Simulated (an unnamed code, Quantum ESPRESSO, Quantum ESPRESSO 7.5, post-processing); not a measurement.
# Gate doping of Mo2COS MXene, 1 layer

Wanted: induced charge and band edges of Mo2COS MXene, 1 layer beside a charged plate.

Main program and level: Quantum ESPRESSO 7.5; plane-wave DFT, PBEsol, GBRV ultrasoft pseudopotentials (geometry by the unnamed code with PAW datasets; geometry under PBE).

Most raw output is cut from this account.

### Step 1. Set-up

The cell holds 5 atoms: 1 S, 2 Mo, 1 C and 1 O. Cell: a = 3.025 Å, b = 3.025 Å, c = 27.151 Å, α = 90.0°, β = 90.0°, γ = 120.0°. It derives from Mo2COS. Vacuum lies along c.

This run has no spin polarisation, although Mo can carry a moment. A spin-polarised state was not tried and may lie lower.

### Step 2. Geometry from the unnamed code

The geometry comes first, from a plane-wave PAW code, so that the later runs on this slab share one structure.

input.yaml

```yaml
crystal:
  lattice:
    - [3.024736, 0.0, 0.0]
    - [-1.512368, 2.6194982157, 0.0]
    - [0.0, 0.0, 27.1513579428]
  atoms:
    - { symbol: S, position: [0.3333333333, 0.6666666667, 0.4051362743] }
    - { symbol: Mo, position: [0.6666666667, 0.3333333333, 0.4676877698] }
    - { symbol: C, position: [0.0, 0.0, 0.5116443278] }
    - { symbol: Mo, position: [0.3333333333, 0.6666666667, 0.5556008858] }
    - { symbol: O, position: [0.6666666667, 0.3333333333, 0.5948637257] }
kpoints:
  mp_grid: { grid: [12, 12, 1] }
hamiltonian:
  xc: pbe
scf:
  occupations: { method: fermi_dirac, width: 0.05 }
  convergence: { dr2_threshold: 1.0e-08 }
efield:
  axis: 3
  dipole_correction: true
  ramp_position: 0.97
  ramp_width: 0.04
relax:
  f_tol: 0.01
  cell: { fix: [c, alpha, beta] }
output:
  write_potential: true
  write_density: true
  volumetric_format: npy
```

Run with:

```console
> dft run input.yaml --threads 4 --pin off --max-ram 8192MiB --backend cpu --events-out ev --progress --plain --runs-dir out
```

The job ended after 26 s (4 threads of Arm Neoverse V2, shared host; peak memory 0.58 GiB).

Step by step:

```tsv
step	energy less that of the first step (eV)	largest force component (eV/Å)	pressure (GPa)	volume (Å³)
1	0.0000	1.0962	3.61	215.13
2	-0.2668	1.1403	-0.09	231.92
3	-0.2405	0.6165	-0.13	242.38
4	-0.3069	0.0902	-0.19	234.80
5	-0.3075	0.0325	-0.04	235.07
6	-0.3076	0.0121	-0.04	234.98
7	-0.3077	0.0198	-0.02	234.91
8	-0.3077	0.0027	-0.02	234.90
9*	-0.3247	0.0022	0.08	234.90
10	-0.3247	0.0009	0.00	235.39
11*	-0.3249	0.0009	0.00	235.39
```

Relaxation steps marked * repeat the geometry before them on a plane-wave basis chosen anew for their cell, so energy and pressure can jump there. Relaxation steps 3, 7 were tried and not accepted.

Forces are held to the 6 operations that the run works with; a distortion that breaks them can't arise in this run.

```tsv
cell as run	before	after	change
a (Å)	3.025	3.164	+4.6 %
b (Å)	3.025	3.164	+4.6 %
```

The atoms that moved most (Å, along periodic axes as changes of fractional coordinates times the final cell, across vacuum about the mean position):

```tsv
atom	dx	dy	dz	length
S1	0.000	0.000	0.121	0.121
Mo4	0.000	0.000	-0.107	0.107
O5	0.000	0.000	-0.089	0.089
Mo2	0.000	0.000	0.082	0.082
C3	0.000	0.000	-0.007	0.007
```

Final coordinates:

```xyz
5
Lattice="3.1640 0.0000 0.0000 -1.5820 2.7401 0.0000 0.0000 0.0000 27.1514" Properties=species:S:1:pos:R:3
S     0.0000    1.8267   11.1211
Mo    1.5820    0.9134   12.7804
C     0.0000    0.0000   13.8850
Mo    0.0000    1.8267   14.9779
O     1.5820    0.9134   16.0624
```

This step gave:

| Item | Value |
| --- | --- |
| free energy | -11633.0867 eV |
| energy at zero smearing | -11633.0760 eV |
| smearing term TS | 0.02140 eV |
| Fermi energy | -0.2173 eV |
| symmetry operations | 6 |
| work function of the upper face | 6.189 eV |
| work function of the lower face | 5.283 eV |
| dipole along the normal | -0.04344 e·Å |

### Step 3. Self-consistent run: neutral sheet, no gate

The neutral sheet is the reference for densities and bands.

Level of this step: plane-wave DFT, PBEsol, GBRV ultrasoft pseudopotentials (Quantum ESPRESSO 7.5).

g0.in

```
&control
  prefix = 'g0'
  outdir = './out'
  pseudo_dir = './pseudo'
  calculation = 'scf'
  tprnfor = .true.
  tefield = .true.
  dipfield = .true.
/
&system
  ibrav = 0
  nat = 5
  ntyp = 4
  ecutwfc = 40
  ecutrho = 200
  occupations = 'smearing'
  smearing = 'fd'
  degauss = 0.004
  edir = 3
  emaxpos = 0.201617
  eopreg = 0.01
  eamp = 0.0
  nbnd = 28
/
&electrons
  conv_thr = 1e-07
  mixing_beta = 0.4
  electron_maxstep = 120
  mixing_mode = 'local-TF'
/
ATOMIC_SPECIES
  S   32.0600  s_pbesol_v1.4.uspp.F.UPF
  Mo  95.9500  mo_pbesol_v1.uspp.F.UPF
  C   12.0110  c_pbesol_v1.2.uspp.F.UPF
  O   15.9990  o_pbesol_v1.2.uspp.F.UPF
CELL_PARAMETERS angstrom
  3.16399750525265 0.00000000000000 -0.00000000000000
  -1.58199875262633 2.74010221705939 -0.00000000000000
  -0.00000000000000 -0.00000000000000 27.15135794280000
ATOMIC_POSITIONS crystal
  S   0.333333333333 0.666666666667 0.409596822857
  Mo  0.666666666667 0.333333333333 0.470709753164
  C   0.000000000000 0.000000000000 0.511392225124
  Mo  0.333333333333 0.666666666667 0.551645121697
  O   0.666666666667 0.333333333333 0.591589060558
K_POINTS automatic
  12 12 1 0 0 0
```

Run with:

```console
> OMP_NUM_THREADS=1 mpirun -n 4 pw.x -nk 4 -in g0.in > g0.out
```

This step gave:

* free energy: -4714.3282 eV
* energy at zero smearing: -4714.3160 eV
* Fermi energy: -0.4501 eV
* dipole along the normal: -0.04476 e·Å
* valence top, on the run's zero: -0.2506 eV
* conduction bottom, on the run's zero: -1.242 eV

By band count these two levels touch or overlap: there is no gap, and they are no band edges.

The run needed 26 iterations to bring the estimated error under 1e-07 Ry.

### Step 4. Density by pp.x

The density shows how far the electrons spill into the vacuum.

g0.rho.in

```
&inputpp
  prefix = 'g0'
  outdir = './out'
  filplot = 'g0.rho.dat'
  plot_num = 0
/
```

Run with:

```console
> OMP_NUM_THREADS=1 mpirun -n 4 pp.x -in g0.rho.in > g0.rho.out
```

This step gave:

| Item | Value |
| --- | --- |
| electrons by integration | 44.00 e |

Mean over planes. Valence density, planar mean against z:

```tsv
z (Å)	valence density, planar mean (e/Å³)
7	4.2e-6
8	1.5e-4
9	0.00339
10	0.0838
11	0.426
12	0.490
13	1.25
14	0.643
15	1.24
16	0.873
17	0.0633
18	0.00149
19	5.4e-5
```

Valence density in the ca plane at fractional y = 0.333, with atoms of Mo and O within 0.2 Å of it. It is the smooth field of the valence electrons, not physical close to the nuclei.

Values in e/Å³, 5 rows by 16 columns, each cell a mean:
```
0.0 0.0 0.0 0.0 0.0 0.1 0.4 3.0 1.0 0.3 1.2 0.8 0.0 0.0 0.0 0.0
0.0 0.0 0.0 0.0 0.0 0.1 0.7 3.8 2.1 0.2 3.6 2.8 0.0 0.0 0.0 0.0
0.0 0.0 0.0 0.0 0.0 0.1 0.4 3.0 1.0 0.3 1.2 0.8 0.0 0.0 0.0 0.0
0.0 0.0 0.0 0.0 0.0 0.3 0.4 0.3 0.5 0.6 0.4 0.1 0.0 0.0 0.0 0.0
0.0 0.0 0.0 0.0 0.0 0.3 0.4 0.3 0.5 0.6 0.4 0.1 0.0 0.0 0.0 0.0
```
Columns run along c (16.0 Å, from fractional 0.20 to 0.79 of the cell), rows up along a (3.2 Å). Atoms in or near the plane, at fractional coordinates: Mo at (0.47, 0.67), O at (0.59, 0.67).

### Step 5. Potential by pp.x

The neutral sheet's potential is written as the reference.

g0.pot.in

```
&inputpp
  prefix = 'g0'
  outdir = './out'
  filplot = 'g0.pot.dat'
  plot_num = 11
/
```

Run with:

```console
> OMP_NUM_THREADS=1 mpirun -n 4 pp.x -in g0.pot.in > g0.pot.out
```

### Step 6. Bands along a path: neutral sheet, no gate

The density is frozen and the levels are solved along a path.

g0.bands.in, as its differences from the input of step 3:

```diff
@@ -1,7 +1,6 @@
 &control
-  prefix = 'g0'
+  prefix = 'g0.bands'
   outdir = './out'
   pseudo_dir = './pseudo'
-  calculation = 'scf'
-  tprnfor = .true.
+  calculation = 'bands'
   tefield = .true.
@@ -45,3 +44,7 @@
   O   0.666666666667 0.333333333333 0.591589060558
-K_POINTS automatic
-  12 12 1 0 0 0
+K_POINTS crystal_b
+4
+  0.0000000000 0.0000000000 0.0000000000 14
+  0.5000000000 0.0000000000 0.0000000000 14
+  0.3333333333 0.3333333333 0.0000000000 14
+  0.0000000000 0.0000000000 0.0000000000 1
```

Run with:

```console
> cp -r out/g0.save out/g0.bands.save
> cp out/g0.xml out/g0.bands.xml
> OMP_NUM_THREADS=1 mpirun -n 4 pw.x -nk 4 -in g0.bands.in > g0.bands.out
```

Numbers from this step:

| Quantity | Value |
| --- | --- |
| valence top, on the run's zero | -0.2466 eV |
| conduction bottom, on the run's zero | -1.238 eV |

Band numbers count within the set of bands kept for display. The electronic bands at the labelled points (eV, zero at the Fermi level; # counts the bands kept):

```tsv
point	#8	#9	#10	#11	#12	#13	#14	#15
Γ	-2.34	-2.34	-0.80	-0.79	-0.79	0.36	0.36	1.60
halfway	-2.51	-2.41	-2.20	-0.54	0.19	0.81	1.46	1.54
M	-2.92	-2.24	-1.95	0.20	0.35	1.15	1.33	1.78
halfway	-3.47	-3.11	-1.38	-0.02	0.17	1.16	1.45	2.07
K	-3.99	-3.94	-0.68	-0.57	-0.14	1.08	1.64	1.90
halfway	-2.97	-2.60	-1.59	-1.02	0.59	1.16	1.32	1.66
Γ	-2.34	-2.34	-0.80	-0.79	-0.79	0.36	0.36	1.60
```

By band count these two levels touch or overlap: there is no gap, and they are no band edges.

### Step 7. Ground state: charge -0.0317 e against a gate

gate = .true. adds a charged plate at zgate that balances tot_charge; a barrier (block_1 to block_2, block_height) keeps the electrons off it, and dipfield leaves the far side free of field. Negative tot_charge adds electrons. The total energies that the log prints beside a gate are not used here.

g1.in, as its differences from the input of step 3:

```diff
@@ -1,3 +1,3 @@
 &control
-  prefix = 'g0'
+  prefix = 'g1'
   outdir = './out'
@@ -8,2 +8,3 @@
   dipfield = .true.
+  gate = .true.
 /
@@ -22,2 +23,8 @@
   eamp = 0.0
+  zgate = 0.213617
+  block = .true.
+  block_1 = 0.139956
+  block_2 = 0.287278
+  block_height = 2.0
+  tot_charge = -0.0317
   nbnd = 28
@@ -29,2 +36,3 @@
   mixing_mode = 'local-TF'
+  startingpot = 'file'
 /
```

Run with:

```console
> cp -r out/g0.save out/g1.save
> OMP_NUM_THREADS=1 mpirun -n 4 pw.x -nk 4 -in g1.in > g1.out
```

This step gave:

- Fermi energy: -0.185 eV

The run needed 21 iterations to bring the estimated error under 1e-07 Ry.

### Step 8. Valence density

g1.rho.in

```
&inputpp
  prefix = 'g1'
  outdir = './out'
  filplot = 'g1.rho.dat'
  plot_num = 0
/
```

Run with:

```console
> OMP_NUM_THREADS=1 mpirun -n 4 pp.x -in g1.rho.in > g1.rho.out
```

Read from the output:

```
electrons by integration : 44.03 e
```

The density integrates to 44.032 electrons, as the 44.03 of the input ask.

### Step 9. Electrostatic potential

The potential should show the barrier, the kink at the plate, the step of the dipole correction and a flat far side.

g1.pot.in

```
&inputpp
  prefix = 'g1'
  outdir = './out'
  filplot = 'g1.pot.dat'
  plot_num = 11
/
```

Run with:

```console
> OMP_NUM_THREADS=1 mpirun -n 4 pp.x -in g1.pot.in > g1.pot.out
```

Electrostatic potential energy of an electron, with the sawtooth; zero at the Fermi level. Potential energy, planar mean against z:

z (Å), potential energy, planar mean (eV) and a bar from the least value:
```
        0        6.3 #################
        1        6.3 #################
        2        6.3 #################
        3        6.3 #################
        4       26.3 ##########################
        5       33.5 ##############################
        6       29.8 ############################
        7       30.4 #############################
        8        3.9 ################
        9        4.5 ################
       10        3.6 ###############
       11      -13.1 #######
       12       -6.3 ###########
       13      -25.2 ##
       14      -11.7 ########
       15      -28.3 
       16       -8.7 ##########
       17        5.4 ################
       18        6.2 #################
       19        6.3 #################
       20        6.3 #################
       21        6.3 #################
       22        6.3 #################
       23        6.3 #################
       24        6.3 #################
       25        6.3 #################
       26        6.3 #################
       27        6.3 #################
```

### Step 10. Induced charge

The planar mean oscillates, so the rows of the table below give means over windows of 1 Å about each position, cut where the curve ends. Its maxima inside the range that stand out by 2 % of the span (Å: e/Å³): 10.2: 0.00250, 12.8: 7.3e-4, 13.8: 1.8e-4, 14.9: 8.1e-5, 15.7: 8.0e-5. Its minima: 12.1: -5.6e-4, 13.2: -1.7e-4, 14.6: -1.3e-4, 15.3: -3.5e-5, 16.1: -1.4e-4.

The planar mean by z; means over each step:

```tsv
z (Å)	planar mean (e/Å³)
5	-3.5e-8
6	-6.1e-7
7	-8.5e-6
8	2.7e-5
9	5.8e-4
10	0.00211
11	9.5e-4
12	-2.2e-4
13	1.8e-4
14	5.7e-5
15	-1.2e-5
16	-1.6e-5
17	1.5e-5
18	3.4e-6
19	3.3e-7
20	3.1e-8
```

The running integral, electrons below z by z:

```tsv
z (Å)	running integral, electrons below z (e/Å²)
6	-1.8e-7
7	-3.0e-6
8	-1.4e-5
9	1.9e-4
10	0.00168
11	0.00334
12	0.00361
13	0.00365
14	0.00368
15	0.00365
16	0.00367
17	0.00365
18	0.00366
19	0.00366
20	0.00366
21	0.00366
22	0.00366
23	0.00366
24	0.00366
25	0.00366
26	0.00366
27	0.00366
```

### Step 11. Ground state: charge 0.0317 e against a gate

g2.in, as its differences from the input of step 7:

```diff
@@ -1,3 +1,3 @@
 &control
-  prefix = 'g1'
+  prefix = 'g2'
   outdir = './out'
@@ -28,3 +28,3 @@
   block_height = 2.0
-  tot_charge = -0.0317
+  tot_charge = 0.0317
   nbnd = 28
```

Run with:

```console
> cp -r out/g1.save out/g2.save
> OMP_NUM_THREADS=1 mpirun -n 4 pw.x -nk 4 -in g2.in > g2.out
```

Read from the output:

- Fermi energy: -0.7023 eV

### Step 12. Density by pp.x

g2.rho.in

```
&inputpp
  prefix = 'g2'
  outdir = './out'
  filplot = 'g2.rho.dat'
  plot_num = 0
/
```

Run with:

```console
> OMP_NUM_THREADS=1 mpirun -n 4 pp.x -in g2.rho.in > g2.rho.out
```

Read from the output:

```
electrons by integration : 43.97 e
```

### Step 13. Potential by pp.x

The vacuum level is read from the electrostatic potential (plot_num = 11), averaged over planes.

g2.pot.in

```
&inputpp
  prefix = 'g2'
  outdir = './out'
  filplot = 'g2.pot.dat'
  plot_num = 11
/
```

Run with:

```console
> OMP_NUM_THREADS=1 mpirun -n 4 pp.x -in g2.pot.in > g2.pot.out
```

### Step 14. Bands along a path: charge 0.0317 e against a gate

g2.bands.in, as its differences from the input of step 6:

```diff
@@ -1,3 +1,3 @@
 &control
-  prefix = 'g0.bands'
+  prefix = 'g2.bands'
   outdir = './out'
@@ -7,2 +7,3 @@
   dipfield = .true.
+  gate = .true.
 /
@@ -21,2 +22,8 @@
   eamp = 0.0
+  zgate = 0.213617
+  block = .true.
+  block_1 = 0.139956
+  block_2 = 0.287278
+  block_height = 2.0
+  tot_charge = 0.0317
   nbnd = 28
```

Run with:

```console
> cp -r out/g2.save out/g2.bands.save
> cp out/g2.xml out/g2.bands.xml
> OMP_NUM_THREADS=1 mpirun -n 4 pw.x -nk 4 -in g2.bands.in > g2.bands.out
```

Numbers from this step:

| Quantity | Value |
| --- | --- |
| valence top, on the run's zero | -0.5015 eV |
| conduction bottom, on the run's zero | -1.473 eV |

Band numbers count within the set of bands kept for display. The electronic bands at the labelled points (eV, zero at the Fermi level; # counts the bands kept):

```tsv
point	#8	#9	#10	#11	#12	#13	#14	#15
Γ	-2.34	-2.34	-0.79	-0.77	-0.77	0.36	0.36	1.60
halfway	-2.45	-2.40	-2.19	-0.53	0.21	0.81	1.46	1.56
M	-2.85	-2.24	-1.93	0.20	0.35	1.15	1.34	1.78
halfway	-3.45	-3.06	-1.36	-0.01	0.17	1.17	1.45	2.08
K	-3.99	-3.88	-0.67	-0.56	-0.14	1.10	1.63	1.92
halfway	-2.97	-2.55	-1.58	-1.00	0.60	1.16	1.34	1.67
Γ	-2.34	-2.34	-0.79	-0.77	-0.77	0.36	0.36	1.60
```

By band count these two levels touch or overlap: there is no gap, and they are no band edges.

### Step 15. Induced charge

The planar mean oscillates, so the rows of the table below give means over windows of 1.36 Å about each position, cut where the curve ends. Its maxima inside the range that stand out by 2 % of the span (Å: e/Å³): 12.1: 5.4e-4, 13.2: 1.7e-4, 14.6: 1.2e-4, 15.3: 2.7e-5, 16.1: 1.4e-4. Its minima: 10.2: -0.00244, 12.8: -7.1e-4, 13.8: -2.0e-4, 14.9: -7.8e-5, 15.7: -7.8e-5.

The planar mean by z; means over each step:

```tsv
z (Å)	planar mean (e/Å³)
4.76	-2.2e-8
6.12	-1.1e-6
7.48	-3.3e-5
8.84	-4.6e-4
10.20	-0.00184
11.56	-2.5e-4
12.92	-7.1e-5
14.28	-3.3e-5
15.64	3.7e-6
17.00	-4.6e-6
18.36	-1.3e-6
19.72	-6.0e-8
```

Running integral, electrons below z against z:

```tsv
z (Å)	running integral, electrons below z (e/Å²)
6	-1.8e-7
7	-3.1e-6
8	-3.7e-5
9	-2.7e-4
10	-0.00167
11	-0.00332
12	-0.00361
13	-0.00364
14	-0.00368
15	-0.00366
16	-0.00367
17	-0.00365
18	-0.00366
19	-0.00366
20	-0.00366
21	-0.00366
22	-0.00366
23	-0.00366
24	-0.00366
25	-0.00366
26	-0.00366
27	-0.00366
```

### Step 16. Self-consistent run: charge -0.0792 e against a gate

g3.in, as its differences from the input of step 11:

```diff
@@ -1,3 +1,3 @@
 &control
-  prefix = 'g2'
+  prefix = 'g3'
   outdir = './out'
@@ -28,3 +28,3 @@
   block_height = 2.0
-  tot_charge = 0.0317
+  tot_charge = -0.0792
   nbnd = 28
```

Run with:

```console
> cp -r out/g2.save out/g3.save
> OMP_NUM_THREADS=1 mpirun -n 4 pw.x -nk 4 -in g3.in > g3.out
```

This step gave:

| Item | Value |
| --- | --- |
| Fermi energy | 0.1856 eV |

### Step 17. Valence density

g3.rho.in

```
&inputpp
  prefix = 'g3'
  outdir = './out'
  filplot = 'g3.rho.dat'
  plot_num = 0
/
```

Run with:

```console
> OMP_NUM_THREADS=1 mpirun -n 4 pp.x -in g3.rho.in > g3.rho.out
```

This step gave:

* electrons by integration: 44.08 e

### Step 18. Electrostatic potential

g3.pot.in

```
&inputpp
  prefix = 'g3'
  outdir = './out'
  filplot = 'g3.pot.dat'
  plot_num = 11
/
```

Run with:

```console
> OMP_NUM_THREADS=1 mpirun -n 4 pp.x -in g3.pot.in > g3.pot.out
```

Each curve counts from the Fermi level of its own run.

The runs together. Potential energy against z:

```tsv
z (Å)	3.7×10¹³ electrons per cm² (eV)	3.7×10¹³ holes per cm² (eV)	9.1×10¹³ electrons per cm² (eV)
0	6.25	6.26	6.25
1	6.25	6.26	6.25
2	6.25	6.26	6.25
3	6.25	6.26	6.25
4	26.3	26.3	26.3
5	33.5	33.5	33.5
6	29.8	35.3	25.8
7	30.4	34.6	27.4
8	3.89	6.73	1.88
9	4.49	6.03	3.43
10	3.59	4.06	3.28
11	-13.1	-13.0	-13.2
12	-6.33	-6.27	-6.37
13	-25.2	-25.2	-25.2
14	-11.7	-11.7	-11.7
15	-28.3	-28.3	-28.3
16	-8.69	-8.69	-8.70
17	5.45	5.45	5.44
18	6.23	6.23	6.23
19	6.25	6.25	6.25
20	6.25	6.26	6.25
21	6.25	6.26	6.25
22	6.25	6.26	6.25
23	6.25	6.26	6.25
24	6.25	6.26	6.25
25	6.25	6.26	6.25
26	6.25	6.26	6.25
27	6.25	6.26	6.25
```

### Step 19. Bands along a path: charge -0.0792 e against a gate

g3.bands.in, as its differences from the input of step 14:

```diff
@@ -1,3 +1,3 @@
 &control
-  prefix = 'g2.bands'
+  prefix = 'g3.bands'
   outdir = './out'
@@ -27,3 +27,3 @@
   block_height = 2.0
-  tot_charge = 0.0317
+  tot_charge = -0.0792
   nbnd = 28
```

Run with:

```console
> cp -r out/g3.save out/g3.bands.save
> cp out/g3.xml out/g3.bands.xml
> OMP_NUM_THREADS=1 mpirun -n 4 pw.x -nk 4 -in g3.bands.in > g3.bands.out
```

This step gave:

| Property | Result |
| --- | --- |
| valence top, on the run's zero | 0.3730 eV |
| conduction bottom, on the run's zero | -0.6375 eV |

Band numbers count within the set of bands kept for display. The electronic bands at the labelled points (eV, zero at the Fermi level; # counts the bands kept):

```tsv
point	#8	#9	#10	#11	#12	#13	#14	#15
Γ	-2.36	-2.36	-0.85	-0.85	-0.82	0.33	0.33	1.57
halfway	-2.68	-2.47	-2.23	-0.57	0.10	0.79	1.44	1.46
M	-3.11	-2.25	-2.04	0.19	0.33	1.13	1.30	1.74
halfway	-3.55	-3.22	-1.44	-0.05	0.15	1.11	1.42	2.02
K	-4.05	-4.00	-0.72	-0.62	-0.17	1.02	1.62	1.82
halfway	-3.01	-2.73	-1.65	-1.09	0.56	1.13	1.26	1.61
Γ	-2.36	-2.36	-0.85	-0.85	-0.82	0.33	0.33	1.57
```

By band count these two levels touch or overlap: there is no gap, and they are no band edges.

### Step 20. Induced charge

The planar mean oscillates, so the rows of the table below give means over windows of 1 Å about each position, cut where the curve ends. Its maxima inside the range that stand out by 2 % of the span (Å: e/Å³): 10.1: 0.00596, 12.8: 0.00185, 13.8: 4.6e-4, 14.9: 2.2e-4, 15.7: 1.9e-4. Its minima: 12.1: -0.00144, 13.1: -4.1e-4, 14.6: -3.3e-4, 15.3: -9.6e-5, 16.1: -3.3e-4.

Table of planar mean by z; means over each step:

```tsv
z (Å)	planar mean (e/Å³)
6	-6.0e-7
7	-6.1e-6
8	1.7e-4
9	0.00169
10	0.00513
11	0.00217
12	-6.1e-4
13	4.7e-4
14	1.5e-4
15	-2.7e-5
16	-3.8e-5
17	2.8e-5
18	6.4e-6
19	6.9e-7
20	6.3e-8
```

Table of running integral, electrons below z by z:

```tsv
z (Å)	running integral, electrons below z (e/Å²)
6	-1.8e-7
7	-2.8e-6
8	2.0e-5
9	7.3e-4
10	0.00458
11	0.00838
12	0.00901
13	0.00910
14	0.00921
15	0.00913
16	0.00916
17	0.00912
18	0.00913
19	0.00914
20	0.00914
21	0.00914
22	0.00914
23	0.00914
24	0.00914
25	0.00914
26	0.00914
27	0.00914
```

[end of part 1 of 2]

[Logs are printed without paths, hosts, clocks, repeated set-up lines and the standing remarks that a program may print on its own settings, such as how far it seeks lower states.]

[Hosts, paths, dates, database ids (printed as entryN), source tags and the programs' standing remarks are cut or masked in the printed files.]

[Maps of the electrostatic potential energy from the unnamed code leave out the sawtooth potential of an applied field or a dipole correction, so their vacuum need not be flat; planar profiles and work functions include it.]
